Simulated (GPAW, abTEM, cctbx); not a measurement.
## AgI: the scripts behind a bonding study

Short scripts, each with its output. The structure was built from the wurtzite structure type, with a starting volume within about 10 % of a database entry's, and then relaxed; it need not be the stable form.

## 1. Relax the structure

```text
cell
1.0
     4.671778993    0.000000000    0.000000000
    -2.335889497    4.045879289    0.000000000
     0.000000000    0.000000000    7.683218673
Ag I
2 2
Direct
0.333333333 0.666666667 0.000000000
0.666666667 0.333333333 0.500000000
0.333333333 0.666666667 0.377000000
0.666666667 0.333333333 0.877000000
```

```python
from ase.constraints import FixSymmetry
from ase.filters import FrechetCellFilter
from ase.io import read, write
from ase.optimize import BFGS
from ase.parallel import parprint
from gpaw import GPAW, PW, FermiDirac

atoms = read("start.vasp")
atoms.set_constraint(FixSymmetry(atoms))
atoms.calc = GPAW(mode=PW(570), xc="PBE", kpts={"size": (4, 4, 2), "gamma": True},
                 occupations=FermiDirac(0.05), maxiter=120, symmetry={"tolerance": 1e-5}, txt="relax.txt")
BFGS(FrechetCellFilter(atoms), maxstep=0.15).run(fmax=0.03, steps=40)
parprint("cell  %.4f %.4f %.4f  %.2f %.2f %.2f" % tuple(atoms.cell.cellpar()))
parprint("volume %.3f A^3, largest force %.3f eV/A, largest stress %.2f GPa" % (atoms.get_volume(), abs(atoms.get_forces()).max(), 160.218 * abs(atoms.get_stress()).max()))
atoms.set_constraint()
write("relaxed.vasp", atoms, direct=True)
```

```console
$ OMP_NUM_THREADS=1 mpirun -n 4 gpaw python run.py > gpaw.log
```

```text
      Step        Energy          fmax
BFGS:    0       -9.757068        0.114913
BFGS:    1       -9.757613        0.106842
BFGS:    2       -9.761020        0.006911
cell  4.6984 4.6984 7.6809  90.00 90.00 120.00
volume 146.839 A^3, largest force 0.004 eV/A, largest stress 0.03 GPa
```

Time: 36 s on 4 cores of Arm Neoverse N1 (shared host), peak memory 0.92 GiB.

## 2. Build the all-electron density and subtract free atoms

```text
cell
1.0
     4.698379460    0.000000000    0.000000000
    -2.349189730    4.068915970    0.000000000
     0.000000000    0.000000000    7.680936990
I Ag
2 2
Direct
0.333333330 0.666666670 0.375570270
0.666666670 0.333333330 0.875570270
0.333333330 0.666666670 0.001445390
0.666666670 0.333333330 0.501445390
```

```python
import numpy as np
from ase.io import read
from ase.units import Bohr
from gpaw import GPAW, PW, FermiDirac
from gpaw.calculator import GPAW as OldGPAW
from gpaw.mpi import serial_comm, world
from scipy.special import erfc
from scipy.spatial import cKDTree

atoms = read("cell.vasp")
atoms.calc = GPAW(mode=PW(450), xc="PBE", kpts={"size": (5, 5, 3), "gamma": True},
                 occupations=FermiDirac(0.05), maxiter=120, symmetry={"tolerance": 1e-5}, txt="scf.txt")
atoms.get_potential_energy()
rho = atoms.calc.get_all_electron_density(gridrefinement=2)
moments = atoms.get_magnetic_moments() if atoms.calc.get_number_of_spins() == 2 else np.zeros(len(atoms))
total = atoms.get_magnetic_moment() if moments.any() else 0.0
if world.rank == 0:
    free = OldGPAW(mode=PW(450), xc="PBE", txt=None, communicator=serial_comm)
    neutral = atoms.copy()
    neutral.set_initial_magnetic_moments(None)
    free.initialize(neutral)
    free.set_positions(neutral)
    drho = rho - free.get_all_electron_density(gridrefinement=2)
    # GPAW starts from confined atoms: exchange their smooth part for that of the datasets' free atoms
    h = np.stack(np.meshgrid(*[np.fft.fftfreq(n, 1 / n) for n in drho.shape], indexing="ij"), -1)
    gabs = np.linalg.norm(h @ atoms.cell.reciprocal(), axis=-1)
    tails = np.fft.fftn(free.get_pseudo_density(gridrefinement=2))
    g, form, v0 = np.linspace(0, gabs.max(), 1500), {}, 0
    for e in set(atoms.symbols):
        idx = atoms.symbols.search(e)
        d = free.setups[idx[0]].data
        r, w = d.rgd.r_g * Bohr, d.rgd.r_g**2 * d.rgd.dr_g
        j0 = np.sinc(2 * g[:, None] * r)
        smooth = sum(f * p**2 for f, p in zip(d.f_j, d.phit_jg)) + np.sqrt(4 * np.pi) * d.nct_g
        full = sum(f * p**2 for f, p in zip(d.f_j, d.phi_jg)) + np.sqrt(4 * np.pi) * d.nc_g
        phase = sum(np.exp(-2j * np.pi * h @ s) for s in atoms.get_scaled_positions()[idx])
        tails -= np.interp(gabs, g, j0 @ (smooth * w)) * phase * drho.size / atoms.get_volume()
        form[e] = j0 @ (full * w)
        v0 += 2 * np.pi / 3 * 14.3996 * (full * w * r**2).sum() * len(idx)  # V A^3
    tails *= 0.5 * erfc((gabs - 1.8) / 0.25)  # the tails differ at long wavelengths alone
    drho += np.fft.ifftn(tails).real  # crystal minus superposed spherical free atoms
    np.save("drho.npy", drho)
    dv = atoms.get_volume() / drho.size
    print("grid", drho.shape, " electrons %.3f" % (rho.sum() * dv), " moved by bonding %.3f e" % (abs(drho).sum() * dv / 2))
    pts = np.indices(drho.shape).reshape(3, -1).T / drho.shape @ atoms.cell
    shifts = (np.indices((3, 3, 3)).reshape(3, -1).T - 1) @ atoms.cell
    images = (atoms.positions[None] + shifts[:, None]).reshape(-1, 3)
    dist, idx = cKDTree(images).query(pts, k=4)
    out = drho.ravel()[dist[:, 0] > 0.5]
    print("deformation density beyond 0.5 A of the nuclei: max %.3f, min %.3f e/A^3" % (out.max(), out.min()))
    tie = dist < dist[:, :1] + 1e-4
    q = -np.bincount((idx % len(atoms))[tie], (drho.ravel()[:, None] / tie.sum(1, keepdims=True) * tie)[tie], len(atoms)) * dv
    print("atom        x       y       z   Voronoi charge  moment")
    for a, s, c, m in zip(atoms, atoms.get_scaled_positions(), q, moments):
        print("%-2s%-3d %7.4f %7.4f %7.4f %10.3f %10.2f" % (a.symbol, a.index + 1, *s, c, m))
    np.savez("free.npz", g=g, **form)
    print("mean inner potential of superposed free atoms %.3f V" % (v0 / atoms.get_volume()))
    print("total magnetic moment %.3f muB" % total)
```

```console
$ OMP_NUM_THREADS=1 mpirun -n 4 gpaw python run.py > gpaw.log
```

```text
grid (48, 48, 80)  electrons 200.000  moved by bonding 0.494 e
deformation density beyond 0.5 A of the nuclei: max 0.077, min -0.054 e/A^3
atom        x       y       z   Voronoi charge  moment
I 1    0.3333  0.6667  0.3756     -0.096       0.00
I 2    0.6667  0.3333  0.8756     -0.096       0.00
Ag3    0.3333  0.6667  0.0014      0.096       0.00
Ag4    0.6667  0.3333  0.5014      0.096       0.00
mean inner potential of superposed free atoms 12.665 V
total magnetic moment 0.000 muB
```

Time: 14 s.

## 3. Fourier-transform the difference

```python
from cctbx import adptbx, crystal, miller, xray
from cctbx.eltbx import tiny_pse
import numpy as np

cs = crystal.symmetry(unit_cell=(4.6984, 4.6984, 7.6809, 90, 90, 120), space_group_symbol='Hall: P 6c -2c')  # P6_3mc
atoms = [  # label, site, U (iso, or U11 U22 U33 U12 U13 U23 in A^2), occupancy
    ("I1", (1/3, 2/3, 0.37557), 0.0000, 1),
    ("Ag1", (1/3, 2/3, 0.00145), 0.0000, 1),
]
xs = xray.structure(crystal_symmetry=cs)
for label, site, u, occ in atoms:
    u = adptbx.u_cif_as_u_star(cs.unit_cell(), u) if isinstance(u, tuple) else u
    xs.add_scatterer(xray.scatterer(label, site=site, u=u, occupancy=occ))
xs.scattering_type_registry(table="wk1995")
drho = np.load("drho.npy")
T = np.array([[1, 0, 0], [0, 1, 0], [0, 0, 1]])  # conventional axes in terms of the primitive ones
dF = np.fft.ifftn(drho) * 146.83886  # electrons a conventional cell, indexed by primitive hkl
ms = miller.build_set(cs, anomalous_flag=False, d_min=0.9).sort("resolution")
iam = ms.structure_factors_from_scatterers(xs, algorithm="direct").f_calc()
p1 = xs.expand_to_p1()
z = np.array([tiny_pse.table(sc.scattering_type).atomic_number() for sc in p1.scatterers()])
x = np.array(p1.sites_frac())
free = np.load("free.npz")
print("static structure factors of the conventional cell: F in electrons, V (Mott-Bethe) in volts")
print("   h  k  l      d  |F| table  |F| free   |F| DFT   change   |V| free  |V| DFT  change %")
for h, d, table in list(zip(ms.indices(), ms.d_spacings().data(), iam.data()))[:16]:
    df = dF[tuple(np.rint(np.linalg.solve(T, h)).astype(int))]
    phase = np.exp(2j * np.pi * x @ h)
    f = sum(np.interp(1 / d, free["g"], free[sc.scattering_type]) * p for sc, p in zip(p1.scatterers(), phase))
    fz = (z * phase).sum()
    c = 14.3996 * d * d / (np.pi * cs.unit_cell().volume())
    v0, v1 = abs(fz - f) * c, abs(fz - f - df) * c
    print("%4d%3d%3d %7.4f %9.3f %9.3f %9.3f %8.3f %9.3f %8.3f %8s" % (h + (d, abs(table), abs(f), abs(f + df), abs(f + df) - abs(f), v0, v1, "%.1f" % (100 * (v1 / v0 - 1)) if v0 > 0.02 else "-")))
```

```console
$ python run.py
```

```text
static structure factors of the conventional cell: F in electrons, V (Mott-Bethe) in volts
   h  k  l      d  |F| table  |F| free   |F| DFT   change   |V| free  |V| DFT  change %
   1  0  0  4.0689    90.319    90.316    90.360    0.044     5.005    4.982     -0.5
   0  0  2  3.8405   125.910   125.901   125.955    0.053     6.913    6.886     -0.4
   1  0  1  3.5956    59.367    59.369    59.399    0.029     3.268    3.249     -0.6
   1  0  2  2.7929    58.540    58.516    58.487   -0.029     2.907    2.914      0.2
   1  1  0  2.3492   157.821   157.734   157.582   -0.152     7.281    7.307      0.4
   1  0  3  2.1670   123.274   123.210   123.074   -0.136     5.483    5.502      0.4
   2  0  0  2.0345    75.002    74.964    74.789   -0.175     3.235    3.257      0.7
   1  1  2  2.0040   105.043   104.998   104.853   -0.145     4.500    4.519      0.4
   2  0  1  1.9666    49.841    49.835    49.868    0.032     2.122    2.119     -0.2
   0  0  4  1.9202     8.467     8.616     8.544   -0.072     0.413    0.421      2.1
   2  0  2  1.7978    50.293    50.274    50.147   -0.127     2.035    2.048      0.6
   1  0  4  1.7366     4.295     4.343     4.318   -0.026     0.165    0.168      1.5
   2  0  3  1.5928   108.706   108.663   108.680    0.017     4.114    4.113     -0.0
   2  1  0  1.5379    66.572    66.547    66.594    0.047     2.470    2.466     -0.1
   2  1  1  1.5080    44.546    44.531    44.553    0.021     1.625    1.623     -0.1
   1  1  4  1.4867     8.819     8.822     8.774   -0.048     0.234    0.237      1.4
```

Time: 0.41 s on 1 core of Arm Neoverse N1 (shared host), peak memory 0.08 GiB.

## 4. Rock the beam across one reflection

```python
import abtem
import numpy as np
from ase.build import make_supercell
from ase.io import read

abtem.config.set({"dask.lazy": False, "fft": "fftw", "diagnostics.progress_bar": False})
M = [[-1, 0, 0], [-1, -2, 0], [0, 0, 1]]  # rows: x, y and beam direction in the primitive cell's axes
unit = make_supercell(read("cell.vasp"), M)
unit.set_cell(list(unit.cell.lengths()) + [90, 90, 90], scale_atoms=True)
unit.positions[:, 2] += 0.4723  # keeps atomic planes off the slice boundaries
unit.wrap()
slab = unit * (1, 1, 116)
print(slab.get_chemical_formula(), "| box %.2f x %.2f x %.2f A" % tuple(slab.cell.lengths()))

# change of the potential by bonding, from the DFT deformation density (Poisson's equation term by term)
drho = np.load("drho.npy")
prim = read("cell.vasp")
h = np.stack(np.meshgrid(*[np.fft.fftfreq(n, 1 / n) for n in drho.shape], indexing="ij"), -1).reshape(-1, 3).astype(int)
g2 = ((h @ prim.cell.reciprocal()) ** 2).sum(1)
keep = (g2 > 0) & (g2 < 2.5**2)
shape = (105, 181, 42)
vg = np.zeros(shape, complex)
hm = h[keep] @ np.array(M).T
move = np.exp(-2j * np.pi * hm[:, 2] * (0.4723 / unit.cell[2, 2] - 0.5 / shape[2]))  # the same shift, sampled at mid-points
vg[tuple(hm.T % np.array(shape)[:, None])] = -14.3996 / np.pi * (np.fft.fftn(drho).ravel() / drho.size)[keep] / g2[keep] * move
dV = np.fft.ifftn(vg).real * vg.size
dV = dV.reshape(105, 181, 6, 7).mean(3) * unit.cell[2, 2] / 6  # V A, projected in each slice
dV = np.tile(dV.transpose(2, 0, 1), (116, 1, 1))


def build(atoms):
    p = abtem.Potential(atoms, gpts=(105, 181), slice_thickness=[slab.cell[2, 2] / 696] * 696,
                        parametrization="lobato", projection="infinite", exit_planes=174).build()
    p.array[:] += BONDING * dV
    return p


def potentials():
    yield build(slab)  # atoms at rest


for label, BONDING in (("IAM", 0.0), ("DFT", 1.0)):
    print("=====", label)
    potential = build(slab)
    print("grid", potential.gpts, "slices", potential.num_slices)
    thickness = potential.exit_thicknesses
    h = np.array(M) @ np.linalg.solve(np.array([[1, 0, 0], [0, 1, 0], [0, 0, 1]]), [1, 0, 0])
    ix, iy = round(h[0]) * 1, round(h[1]) * 1
    gxy = h[:2] / unit.cell.lengths()[:2]
    along = gxy / np.hypot(*gxy)
    across = np.array([-along[1], along[0]])
    bragg = 500 * abtem.PlaneWave(energy=100000).wavelength * np.hypot(*gxy)
    print("Bragg angle %.3f mrad; beam tilted 55 mrad off the zone axis across the row" % bragg)
    print("dark-field intensity of 1 0 0 against tilt along the row, in Bragg angles")
    print("  t (A)" + "".join("%8.2f" % s for s in [0.2, 0.4, 0.6, 0.8, 1.0, 1.2, 1.4, 1.6, 1.8, 2.0, 2.2, 2.4, 2.6]))
    rows = []
    row = [(n * ix, n * iy) for n in range(-8, 9)]
    for s in [0.2, 0.4, 0.6, 0.8, 1.0, 1.2, 1.4, 1.6, 1.8, 2.0, 2.2, 2.4, 2.6]:
        tilt = -s * bragg * along + 55 * across
        dp = abtem.PlaneWave(energy=100000, tilt=tuple(tilt)).multislice(potential).diffraction_patterns(max_angle="valid").array
        rows.append(dp[:, dp.shape[1] // 2 + ix, dp.shape[2] // 2 + iy])
        if s == 1.0:
            cx, cy = dp.shape[1] // 2, dp.shape[2] // 2
            share = sum(dp[:, cx + i, cy + j] for i, j in row if abs(i) < cx and abs(j) < cy) / dp.sum(axis=(1, 2))
            total = dp.sum(axis=(1, 2))
    for t, a in list(zip(thickness, np.array(rows).T))[1:]:
        print("%7.1f" % t + "".join("%8.4f" % v for v in a))
    print("at the Bragg tilt, share in the row:", share[1:].round(3).tolist(), "total:", total[1:].round(3).tolist())
```

```console
$ python run.py
```

```text
Ag464I464 | box 4.70 x 8.14 x 890.99 A
===== IAM
grid (105, 181) slices 696
Bragg angle 4.548 mrad; beam tilted 55 mrad off the zone axis across the row
dark-field intensity of 1 0 0 against tilt along the row, in Bragg angles
  t (A)    0.20    0.40    0.60    0.80    1.00    1.20    1.40    1.60    1.80    2.00    2.20    2.40    2.60
  222.7  0.2190  0.2624  0.2636  0.2414  0.2220  0.2355  0.2544  0.2536  0.2145  0.1603  0.1171  0.0977  0.0945
  445.5  0.0489  0.0163  0.1977  0.3358  0.3302  0.3395  0.1960  0.0138  0.0423  0.0167  0.0238  0.1133  0.1845
  668.2  0.1093  0.0143  0.0603  0.0454  0.1825  0.0459  0.0683  0.0128  0.0991  0.0552  0.0663  0.1260  0.0023
  891.0  0.0750  0.1265  0.1281  0.0277  0.0655  0.0234  0.1217  0.1181  0.0704  0.0229  0.1221  0.0763  0.0808
at the Bragg tilt, share in the row: [0.5120000243186951, 0.42899999022483826, 0.35499998927116394, 0.23100000619888306] total: [0.9879999756813049, 0.9670000076293945, 0.9440000057220459, 0.9210000038146973]
===== DFT
grid (105, 181) slices 696
Bragg angle 4.548 mrad; beam tilted 55 mrad off the zone axis across the row
dark-field intensity of 1 0 0 against tilt along the row, in Bragg angles
  t (A)    0.20    0.40    0.60    0.80    1.00    1.20    1.40    1.60    1.80    2.00    2.20    2.40    2.60
  222.7  0.2181  0.2614  0.2624  0.2401  0.2206  0.2342  0.2532  0.2526  0.2136  0.1595  0.1164  0.0971  0.0939
  445.5  0.0474  0.0162  0.2001  0.3371  0.3298  0.3407  0.1983  0.0138  0.0410  0.0163  0.0238  0.1123  0.1832
  668.2  0.1097  0.0140  0.0633  0.0480  0.1844  0.0484  0.0715  0.0127  0.0994  0.0558  0.0667  0.1260  0.0022
  891.0  0.0731  0.1259  0.1249  0.0263  0.0687  0.0222  0.1187  0.1175  0.0687  0.0229  0.1204  0.0746  0.0804
at the Bragg tilt, share in the row: [0.5109999775886536, 0.4300000071525574, 0.35499998927116394, 0.23199999332427979] total: [0.9879999756813049, 0.9670000076293945, 0.9440000057220459, 0.9210000038146973]
```

Time: 88 s.

## 5. Scan a probe

```python
import abtem
import numpy as np
from ase.build import make_supercell
from ase.io import read

abtem.config.set({"dask.lazy": False, "fft": "fftw", "diagnostics.progress_bar": False})
M = [[-1, 0, 0], [-1, -2, 0], [0, 0, 1]]  # rows: x, y and beam direction in the primitive cell's axes
unit = make_supercell(read("cell.vasp"), M)
unit.set_cell(list(unit.cell.lengths()) + [90, 90, 90], scale_atoms=True)
unit.positions[:, 2] += 0.4723  # keeps atomic planes off the slice boundaries
unit.wrap()
slab = unit * (3, 2, 4)
print(slab.get_chemical_formula(), "| box %.2f x %.2f x %.2f A" % tuple(slab.cell.lengths()))

# change of the potential by bonding, from the DFT deformation density (Poisson's equation term by term)
drho = np.load("drho.npy")
prim = read("cell.vasp")
h = np.stack(np.meshgrid(*[np.fft.fftfreq(n, 1 / n) for n in drho.shape], indexing="ij"), -1).reshape(-1, 3).astype(int)
g2 = ((h @ prim.cell.reciprocal()) ** 2).sum(1)
keep = (g2 > 0) & (g2 < 2.5**2)
shape = (34, 59, 48)
vg = np.zeros(shape, complex)
hm = h[keep] @ np.array(M).T
move = np.exp(-2j * np.pi * hm[:, 2] * (0.4723 / unit.cell[2, 2] - 0.5 / shape[2]))  # the same shift, sampled at mid-points
vg[tuple(hm.T % np.array(shape)[:, None])] = -14.3996 / np.pi * (np.fft.fftn(drho).ravel() / drho.size)[keep] / g2[keep] * move
dV = np.fft.ifftn(vg).real * vg.size
dV = dV.reshape(34, 59, 8, 6).mean(3) * unit.cell[2, 2] / 8  # V A, projected in each slice
dV = np.tile(dV.transpose(2, 0, 1), (4, 3, 2))


def build(atoms):
    p = abtem.Potential(atoms, gpts=(102, 118), slice_thickness=[slab.cell[2, 2] / 32] * 32,
                        parametrization="lobato", projection="infinite", exit_planes=16).build()
    p.array[:] += BONDING * dV
    return p


def potentials():
    yield build(slab)  # atoms at rest


for label, BONDING in (("IAM", 0.0), ("DFT", 1.0)):
    print("=====", label)
    potential = build(slab)
    print("grid", potential.gpts, "slices", potential.num_slices)
    thickness = potential.exit_thicknesses
    probe = abtem.Probe(energy=100000, semiangle_cutoff=21)
    probe.grid.match(potential)
    print("wavelength %.5f A, largest angle on the grid %.0f mrad" % (probe.wavelength, min(probe.cutoff_angles)))
    detectors = {"ABF": (10, 21), "BF": (0, 10), "LAADF": (25, 67)}  # mrad
    columns = [  # name, x, y (A)
        ("IAg", 0.000, 5.425),
        ("void", 0.000, 0.000),
    ]
    scan = abtem.GridScan(start=(0.0000, 0.0000), end=(4.6984, 8.1378), gpts=(12, 20), endpoint=False)
    dets = [abtem.AnnularDetector(*v) for v in detectors.values()] + [abtem.PixelatedDetector(max_angle=32)]
    runs = [probe.scan(p, scan=scan, detectors=dets, max_batch=32) for p in potentials()]
    out = [sum(x[1:], x[0]) / len(x) for x in zip(*runs)]
    images = dict(zip(detectors, out))
    images["iCOM"] = out[-1].center_of_mass().integrate_gradient()
    np.save(label + "_pacbed.npy", out[-1].array.mean(axis=(1, 2)))
    print("PACBED pixel %.3f x %.3f mrad" % out[-1].angular_sampling)
    for name, im in images.items():
        im = im.interpolate(sampling=0.1, boundary="periodic").gaussian_filter(0.35)
        np.save(label + "_" + name + ".npy", im.array)
        print(name, "signal at the columns" + (", fraction of the beam" if name in detectors else ""))
        print("  t (A)     mean" + "".join("%10s" % c[0][:9] for c in columns))
        for t, a in list(zip(thickness, im.array))[1:]:
            at = [a[round((x - 0.0000) / im.sampling[0]) % a.shape[0], round((y - 0.0000) / im.sampling[1]) % a.shape[1]] for _, x, y in columns]
            print("%7.1f %8.5f" % (t, a.mean()) + "".join("%10.5f" % v for v in at))
```

```console
$ python run.py
```

```text
Ag96I96 | box 14.10 x 16.28 x 30.72 A
===== IAM
grid (102, 118) slices 32
wavelength 0.03701 A, largest angle on the grid 89 mrad
PACBED pixel 2.626 x 2.274 mrad
ABF signal at the columns, fraction of the beam
  t (A)     mean       IAg      void
   15.4  0.68238   0.44205   0.74270
   30.7  0.63833   0.37558   0.73401
BF signal at the columns, fraction of the beam
  t (A)     mean       IAg      void
   15.4  0.20870   0.11854   0.23016
   30.7  0.19170   0.04807   0.22922
LAADF signal at the columns, fraction of the beam
  t (A)     mean       IAg      void
   15.4  0.06477   0.30443   0.00752
   30.7  0.09012   0.30151   0.01289
iCOM signal at the columns
  t (A)     mean       IAg      void
   15.4  0.03118   0.09086   0.00938
   30.7  0.03118   0.08951   0.00079
===== DFT
grid (102, 118) slices 32
wavelength 0.03701 A, largest angle on the grid 89 mrad
PACBED pixel 2.626 x 2.274 mrad
ABF signal at the columns, fraction of the beam
  t (A)     mean       IAg      void
   15.4  0.68231   0.44184   0.74267
   30.7  0.63819   0.37554   0.73388
BF signal at the columns, fraction of the beam
  t (A)     mean       IAg      void
   15.4  0.20868   0.11853   0.23021
   30.7  0.19164   0.04807   0.22945
LAADF signal at the columns, fraction of the beam
  t (A)     mean       IAg      void
   15.4  0.06485   0.30459   0.00753
   30.7  0.09031   0.30156   0.01290
iCOM signal at the columns
  t (A)     mean       IAg      void
   15.4  0.03065   0.09040   0.00910
   30.7  0.03065   0.08905   0.00076
```

Time: 24 s.

[Outputs are excerpts: Python notices, other lines and further rows are left out; steps that failed or that the build refused (PBEsol, TPSS) are not shown.]

[Logs are printed without paths, hosts, clocks, repeated set-up lines and the standing remarks that a program may print on its own settings, such as how far it seeks lower states.]
